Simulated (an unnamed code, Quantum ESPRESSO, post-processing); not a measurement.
# Gate doping of Y2COS MXene, 1 layer, part 4 of 8

How rigid are the bands of Y2COS MXene, 1 layer under field-effect doping?

Quantum ESPRESSO 7.5; plane-wave DFT, PBE, GBRV ultrasoft pseudopotentials; geometry by the unnamed code with PAW datasets.

So far. Step 3 (Self-consistent run: neutral sheet, no gate): The run needed 25 iterations to bring the estimated error under 1e-07 Ry. Step 6 (Band structure: neutral sheet, no gate): By band count these two levels touch or overlap: there is no gap, and they are no band edges.

## (7) SCF with pw.x: charge -0.0419 e against a gate

gate = .true. adds a charged plate at zgate that balances tot_charge; a barrier (block_1 to block_2, block_height) keeps the electrons off it, and dipfield leaves the far side free of field. Negative tot_charge adds electrons. The total energies that the log prints beside a gate are not used here.

The input, g1.in:

```
&control
  prefix = 'g1'
  outdir = './out'
  pseudo_dir = './pseudo'
  calculation = 'scf'
  tprnfor = .true.
  tefield = .true.
  dipfield = .true.
  gate = .true.
/
&system
  ibrav = 0
  nat = 5
  ntyp = 4
  ecutwfc = 40
  ecutrho = 200
  occupations = 'smearing'
  smearing = 'fd'
  degauss = 0.004
  edir = 3
  emaxpos = 0.195906
  eopreg = 0.01
  eamp = 0.0
  zgate = 0.207906
  block = .true.
  block_1 = 0.136214
  block_2 = 0.279598
  block_height = 2.0
  tot_charge = -0.0419
  nbnd = 25
/
&electrons
  conv_thr = 1e-07
  mixing_beta = 0.4
  electron_maxstep = 120
  mixing_mode = 'local-TF'
  startingpot = 'file'
/
ATOMIC_SPECIES
  S   32.0600  s_pbe_v1.4.uspp.F.UPF
  Y   88.9058  y_pbe_v1.4.uspp.F.UPF
  C   12.0110  c_pbe_v1.2.uspp.F.UPF
  O   15.9990  o_pbe_v1.2.uspp.F.UPF
CELL_PARAMETERS angstrom
  3.63468620882840 -0.00000000000000 0.00000000000000
  -1.81734310441420 3.14773059163034 -0.00000000000000
  0.00000000000000 0.00000000000000 27.89722030950000
ATOMIC_POSITIONS crystal
  S   0.333333333333 0.666666666667 0.400214353476
  Y   0.666666666667 0.333333333333 0.458298225420
  C   -0.000000000000 -0.000000000000 0.507612557578
  Y   0.333333333333 0.666666666667 0.571848538814
  O   0.666666666667 0.333333333333 0.596147323912
K_POINTS automatic
  12 12 1 0 0 0
```

Command:

```
$ cp -r out/g0.save out/g1.save
$ OMP_NUM_THREADS=1 mpirun -n 4 pw.x -nk 4 -in g1.in > g1.out
```

The log of the run:

```text
[banner, memory and clock lines left out]
Program PWSCF v.7.5 starts
[citation notice left out]

[...]
Message from routine setup:
[...]
bravais-lattice index     =            0
     lattice parameter (alat)  =       6.8686  a.u.
     unit-cell volume          =    2153.8825 (a.u.)^3
     number of atoms/cell      =            5
     number of atomic types    =            4
     number of electrons       =        38.04
     number of Kohn-Sham states=           25
     kinetic-energy cutoff     =      40.0000  Ry
     charge density cutoff     =     200.0000  Ry
     scf convergence threshold =      1.0E-07
     mixing beta               =       0.4000
     number of iterations used =            8  local-TF  mixing
     Exchange-correlation= SLA  PW   PBE  PBE
                           (   1   4   3   4   0   0   0)

[...]
PseudoPot. # 1 for S  read from file:
     ./pseudo/s_pbe_v1.4.uspp.F.UPF
     Pseudo is Ultrasoft + core correction, Zval =  6.0
     Generated by new atomic code, or converted to UPF format
     Using radial grid of  907 points,  6 beta functions with:
                l(1) =   0
                l(2) =   0
                l(3) =   1
                l(4) =   1
                l(5) =   2
                l(6) =   2
     Q(r) pseudized with  8 coefficients,  rinner =    1.300   1.300   1.300
                                                       1.300   1.300

     PseudoPot. # 2 for Y  read from file:
     ./pseudo/y_pbe_v1.4.uspp.F.UPF
     Pseudo is Ultrasoft + core correction, Zval = 11.0
     Generated by new atomic code, or converted to UPF format
     Using radial grid of  885 points,  6 beta functions with:
                l(1) =   0
                l(2) =   0
                l(3) =   1
                l(4) =   1
                l(5) =   2
                l(6) =   2
     Q(r) pseudized with  8 coefficients,  rinner =    1.200   1.200   1.200
                                                       1.200   1.200

     PseudoPot. # 3 for C  read from file:
     ./pseudo/c_pbe_v1.2.uspp.F.UPF
     Pseudo is Ultrasoft + core correction, Zval =  4.0
     Generated by new atomic code, or converted to UPF format
     Using radial grid of  721 points,  4 beta functions with:
                l(1) =   0
                l(2) =   0
                l(3) =   1
                l(4) =   1
     Q(r) pseudized with  8 coefficients,  rinner =    1.100   1.100   1.100

     PseudoPot. # 4 for O  read from file:
     ./pseudo/o_pbe_v1.2.uspp.F.UPF
     Pseudo is Ultrasoft + core correction, Zval =  6.0
     Generated by new atomic code, or converted to UPF format
     Using radial grid of  737 points,  5 beta functions with:
                l(1) =   0
                l(2) =   0
                l(3) =   1
                l(4) =   1
                l(5) =   2
     Q(r) pseudized with  8 coefficients,  rinner =    0.900   0.900   0.900
                                                       0.900   0.900

     atomic species   valence    mass     pseudopotential
     S                 6.00    32.06000     S ( 1.00)
     Y                11.00    88.90580     Y ( 1.00)
     C                 4.00    12.01100     C ( 1.00)
     O                 6.00    15.99900     O ( 1.00)

      6 Sym. Ops. (no inversion) found

                                    s                        frac. trans.

      isym =  1     identity

 cryst.   s( 1) = (     1          0          0      )
                  (     0          1          0      )
                  (     0          0          1      )

 cart.    s( 1) = (  1.0000000  0.0000000  0.0000000 )
                  (  0.0000000  1.0000000  0.0000000 )
                  (  0.0000000  0.0000000  1.0000000 )

      isym =  2     120 deg rotation - cryst. axis [0,0,1]

 cryst.   s( 2) = (     0          1          0      )
                  (    -1         -1          0      )
                  (     0          0          1      )

 cart.    s( 2) = ( -0.5000000 -0.8660254  0.0000000 )
                  (  0.8660254 -0.5000000  0.0000000 )
                  (  0.0000000  0.0000000  1.0000000 )

      isym =  3     120 deg rotation - cryst. axis [0,0,-1]

 cryst.   s( 3) = (    -1         -1          0      )
                  (     1          0          0      )
                  (     0          0          1      )

 cart.    s( 3) = ( -0.5000000  0.8660254  0.0000000 )
                  ( -0.8660254 -0.5000000  0.0000000 )
                  (  0.0000000  0.0000000  1.0000000 )

      isym =  4     inv. 180 deg rotation - cart. axis [1,0,0]

 cryst.   s( 4) = (    -1          0          0      )
                  (     1          1          0      )
                  (     0          0          1      )

 cart.    s( 4) = ( -1.0000000  0.0000000  0.0000000 )
                  (  0.0000000  1.0000000  0.0000000 )
                  (  0.0000000  0.0000000  1.0000000 )

      isym =  5     inv. 180 deg rotation - cryst. axis [0,1,0]

 cryst.   s( 5) = (     1          1          0      )
                  (     0         -1          0      )
                  (     0          0          1      )

 cart.    s( 5) = (  0.5000000  0.8660254  0.0000000 )
                  (  0.8660254 -0.5000000  0.0000000 )
                  (  0.0000000  0.0000000  1.0000000 )

      isym =  6     inv. 180 deg rotation - cryst. axis [1,1,0]

 cryst.   s( 6) = (     0         -1          0      )
                  (    -1          0          0      )
                  (     0          0          1      )

 cart.    s( 6) = (  0.5000000 -0.8660254  0.0000000 )
                  ( -0.8660254 -0.5000000  0.0000000 )
                  (  0.0000000  0.0000000  1.0000000 )

[...]
number of k points=    19  Fermi-Dirac smearing, width (Ry)=  0.0040
[...]
Dense  grid:   103005 G-vectors     FFT dimensions: (  32,  32, 240)

     Smooth grid:    73527 G-vectors     FFT dimensions: (  27,  27, 216)

[...]
total energy              =    -258.14319562 Ry
     estimated scf accuracy    <       0.00000486 Ry

     iteration # 17     ecut=    40.00 Ry     beta= 0.40
[...]
[...]
------------------
     c_bands:  1 eigenvalues not converged
     c_bands:  1 eigenvalues not converged
[...]
negative rho (up, down):  6.680E-04 0.000E+00

[...]
Dipole               -0.1551 Ry au,         -0.3942 Debye
[...]
total energy              =    -258.14319561 Ry
     estimated scf accuracy    <       0.00000104 Ry

     iteration # 18     ecut=    40.00 Ry     beta= 0.40
[...]
[...]
------------------
[...]
negative rho (up, down):  6.290E-04 0.000E+00

[...]
Dipole               -0.1554 Ry au,         -0.3950 Debye
[...]
total energy              =    -258.14319563 Ry
     estimated scf accuracy    <       0.00000027 Ry

     iteration # 19     ecut=    40.00 Ry     beta= 0.40
[...]
[...]
------------------
[...]
negative rho (up, down):  6.128E-04 0.000E+00

[...]
Dipole               -0.1563 Ry au,         -0.3973 Debye
[...]
End of self-consistent calculation

          k = 0.0000 0.0000 0.0000 (  9083 PWs)   bands (ev):

   -42.3577 -41.9276 -22.6314 -22.1865 -22.1865 -22.1298 -21.8078 -21.8078
   -17.9107 -12.6884  -9.8141  -4.5267  -4.5267  -4.3188  -3.5067  -2.1665
    -2.1665  -1.4143  -0.4490  -0.4490   2.4630   2.6934   2.7925   2.7925
     3.5056

     occupation numbers
     1.0000   1.0000   1.0000   1.0000   1.0000   1.0000   1.0000   1.0000
     1.0000   1.0000   1.0000   1.0000   1.0000   1.0000   1.0000   1.0000
     1.0000   0.7829   0.0000   0.0000   0.0000   0.0000   0.0000   0.0000
     0.0000

          k = 0.0000 0.0962 0.0000 (  9098 PWs)   bands (ev):

   -42.3543 -41.9247 -22.6289 -22.2612 -22.1954 -22.1138 -21.8450 -21.8152
   -17.8467 -12.6421  -9.8027  -4.6046  -4.4685  -4.1845  -3.4793  -2.3938
    -2.1502  -1.2253  -0.8029  -0.5690   2.4677   2.6802   2.8479   2.9601
     3.6059

     occupation numbers
     1.0000   1.0000   1.0000   1.0000   1.0000   1.0000   1.0000   1.0000
     1.0000   1.0000   1.0000   1.0000   1.0000   1.0000   1.0000   1.0000
     1.0000   0.1006   0.0000   0.0000   0.0000   0.0000   0.0000   0.0000
     0.0000

[...]
the Fermi energy is    -1.3445 ev

!    total energy              =    -258.14319563 Ry
     estimated scf accuracy    <       0.00000006 Ry
     smearing contrib. (-TS)   =      -0.00330126 Ry
     internal energy E=F+TS    =    -258.13989437 Ry

     The total energy is F=E-TS. E is the sum of the following terms:
     one-electron contribution =   -2234.00493915 Ry
     hartree contribution      =    1120.84184528 Ry
     xc contribution           =     -74.10292560 Ry
     ewald contribution        =     934.42565337 Ry
     electric field correction =       0.00014258 Ry
     gate field correction     =      -5.29967086 Ry

     convergence has been achieved in  19 iterations

     negative rho (up, down):  6.128E-04 0.000E+00

     Forces acting on atoms (cartesian axes, Ry/au):

     atom    1 type  1   force =     0.00000000    0.00000000   -0.00125618
     atom    2 type  2   force =     0.00000000   -0.00000000    0.00048653
     atom    3 type  3   force =     0.00000000    0.00000000    0.00018538
     atom    4 type  2   force =     0.00000000    0.00000000    0.00016844
     atom    5 type  4   force =     0.00000000   -0.00000000    0.00041583
     The non-local contrib.  to forces
     atom    1 type  1   force =     0.00000000   -0.00000000    0.06918804
     atom    2 type  2   force =     0.00000000    0.00000000    0.01046668
     atom    3 type  3   force =     0.00000000    0.00000000    0.03309502
     atom    4 type  2   force =     0.00000000   -0.00000000   -0.01368589
     atom    5 type  4   force =     0.00000000    0.00000000   -0.32321497
     The ionic contribution  to forces
     atom    1 type  1   force =     0.00000000   -0.00000000  -41.69731106
     atom    2 type  2   force =    -0.00000000    0.00000000  -37.53443579
     atom    3 type  3   force =     0.00000000   -0.00000000   -0.87983136
     atom    4 type  2   force =     0.00000000   -0.00000000   42.79583221
     atom    5 type  4   force =    -0.00000000    0.00000000   37.31574600
     The local contribution  to forces
     atom    1 type  1   force =     0.00000000   -0.00000000   41.57157641
     atom    2 type  2   force =    -0.00000000    0.00000000   37.43468739
     atom    3 type  3   force =    -0.00000000   -0.00000000    0.81999186
     atom    4 type  2   force =     0.00000000   -0.00000000  -42.84095176
     atom    5 type  4   force =    -0.00000000    0.00000000  -37.02095396
     The core correction contribution to forces
     atom    1 type  1   force =    -0.00000000    0.00000000   -0.00315609
     atom    2 type  2   force =     0.00000000   -0.00000000   -0.00045221
     atom    3 type  3   force =     0.00000000    0.00000000   -0.00066156
     atom    4 type  2   force =    -0.00000000    0.00000000    0.00114248
     atom    5 type  4   force =    -0.00000000    0.00000000    0.00102590
     The Hubbard contrib.    to forces
     atom    1 type  1   force =     0.00000000    0.00000000    0.00000000
     atom    2 type  2   force =     0.00000000    0.00000000    0.00000000
     atom    3 type  3   force =     0.00000000    0.00000000    0.00000000
     atom    4 type  2   force =     0.00000000    0.00000000    0.00000000
     atom    5 type  4   force =     0.00000000    0.00000000    0.00000000
     The SCF correction term to forces
     atom    1 type  1   force =    -0.00000000    0.00000000   -0.00003535
     atom    2 type  2   force =     0.00000000   -0.00000001   -0.00056721
     atom    3 type  3   force =    -0.00000001    0.00000000   -0.00030836
     atom    4 type  2   force =     0.00000000    0.00000001   -0.00076244
     atom    5 type  4   force =    -0.00000000    0.00000000   -0.00036846

     Gate contribution to forces:
     atom    1 type  1   force =     0.00000000    0.00000000    0.04758375
     atom    2 type  2   force =     0.00000000    0.00000000    0.07076890
     atom    3 type  3   force =     0.00000000    0.00000000    0.02064992
     atom    4 type  2   force =     0.00000000    0.00000000    0.03857507
     atom    5 type  4   force =     0.00000000    0.00000000    0.01728320

     Total force =     0.001432     Total SCF correction =     0.001065
     SCF correction compared to forces is large: reduce conv_thr to get better values

[...]
```

This step gave:

- Fermi energy: -1.345 eV

The run needed 19 iterations to bring the estimated error under 1e-07 Ry.

## (8) Valence density

The input, g1.rho.in:

```
&inputpp
  prefix = 'g1'
  outdir = './out'
  filplot = 'g1.rho.dat'
  plot_num = 0
/
```

Command:

```
$ OMP_NUM_THREADS=1 mpirun -n 4 pp.x -in g1.rho.in > g1.rho.out
```

Read from the output:

```
electrons by integration : 38.04 e
```

The density integrates to 38.042 electrons, as the 38.04 of the input ask.

## (9) Potential by pp.x

The potential should show the barrier, the kink at the plate, the step of the dipole correction and a flat far side.

The input, g1.pot.in:

```
&inputpp
  prefix = 'g1'
  outdir = './out'
  filplot = 'g1.pot.dat'
  plot_num = 11
/
```

Command:

```
$ OMP_NUM_THREADS=1 mpirun -n 4 pp.x -in g1.pot.in > g1.pot.out
```

The log of the run:

```text
[banner, memory and clock lines left out]
Program POST-PROC v.7.5 starts
[citation notice left out]

[...]
./out/g1.save/

[...]
negative rho (up, down):  6.128E-04 0.000E+00

     Adding external electric field

     Computed dipole along edir(3) :
        Dipole               -0.1563 Ry au,         -0.3973 Debye
        Dipole field         -0.0009 Ry au,

        Potential amp.        0.0952 Ry
        Total length         52.1909 bohr

     Calling punch_plot, plot_num =  11

     Adding external electric field

     Computed dipole along edir(3) :
        Dipole               -0.1563 Ry au,         -0.3973 Debye
        Dipole field         -0.0009 Ry au,

        Potential amp.        0.0952 Ry
        Total length         52.1909 bohr

     Writing data to file  g1.pot.dat
     Message from routine chdens:
     namelist plot not found or invalid, exiting
```

Electrostatic potential energy of an electron, with the sawtooth; zero at the Fermi level. The potential energy, planar mean by z:

```
z (Å)  potential energy, planar mean (eV)
    0                                5.14
    1                                5.14
    2                                5.14
    3                                5.14
    4                                24.7
    5                                32.4
    6                                31.2
    7                                31.8
    8                                5.29
    9                                5.91
   10                                5.54
   11                               -6.93
   12                               -3.68
   13                               -16.3
   14                               -4.37
   15                              -0.477
   16                               -19.0
   17                               -2.06
   18                                4.84
   19                                5.13
   20                                5.14
   21                                5.14
   22                                5.14
   23                                5.14
   24                                5.14
   25                                5.14
   26                                5.14
   27                                5.14
```

## (10) Induced charge

The planar mean oscillates, so the rows of the table below give means over windows of 1 Å about each position, cut where the curve ends. Its maxima inside the range that stand out by 2 % of the span (Å: e/Å³): 10.3: 0.00255, 13.7: 1.8e-4, 14.9: 1.3e-4. Its minima: 12.6: -2.9e-4, 14.2: -2.3e-4.

The planar mean by z; means over each step:

z (Å), planar mean (e/Å³) and a bar from the least value:
```
        6    0.00000 ##
        7    0.00000 ##
        8    0.00002 ##
        9    0.00045 ########
       10    0.00201 ##############################
       11    0.00108 #################
       12    0.00011 ###
       13   -0.00011 
       14    0.00000 ##
       15    0.00010 ###
       16    0.00001 ##
       17   -0.00001 #
       18    0.00000 ##
       19    0.00000 ##
       20    0.00000 ##
```

Table of running integral, electrons below z by z:

```
z (Å)  running integral, electrons below z (e/Å²)
    6                                     -6.1e-8
    7                                     -1.2e-6
    8                                     -5.1e-6
    9                                      1.5e-4
   10                                     0.00139
   11                                     0.00330
   12                                     0.00375
   13                                     0.00354
   14                                     0.00361
   15                                     0.00361
   16                                     0.00367
   17                                     0.00366
   18                                     0.00366
   19                                     0.00366
   20                                     0.00366
   21                                     0.00366
   22                                     0.00366
   23                                     0.00366
   24                                     0.00366
   25                                     0.00366
   26                                     0.00366
   27                                     0.00366
```

(Part 4 of 8 ends here.)

[Logs are printed without paths, hosts, clocks, repeated set-up lines and the standing remarks that a program may print on its own settings, such as how far it seeks lower states.]

[Hosts, paths, dates, database ids (printed as entryN), source tags and the programs' standing remarks are cut or masked in the printed files.]

[Maps of the electrostatic potential energy from the unnamed code leave out the sawtooth potential of an applied field or a dipole correction, so their vacuum need not be flat; planar profiles and work functions include it.]
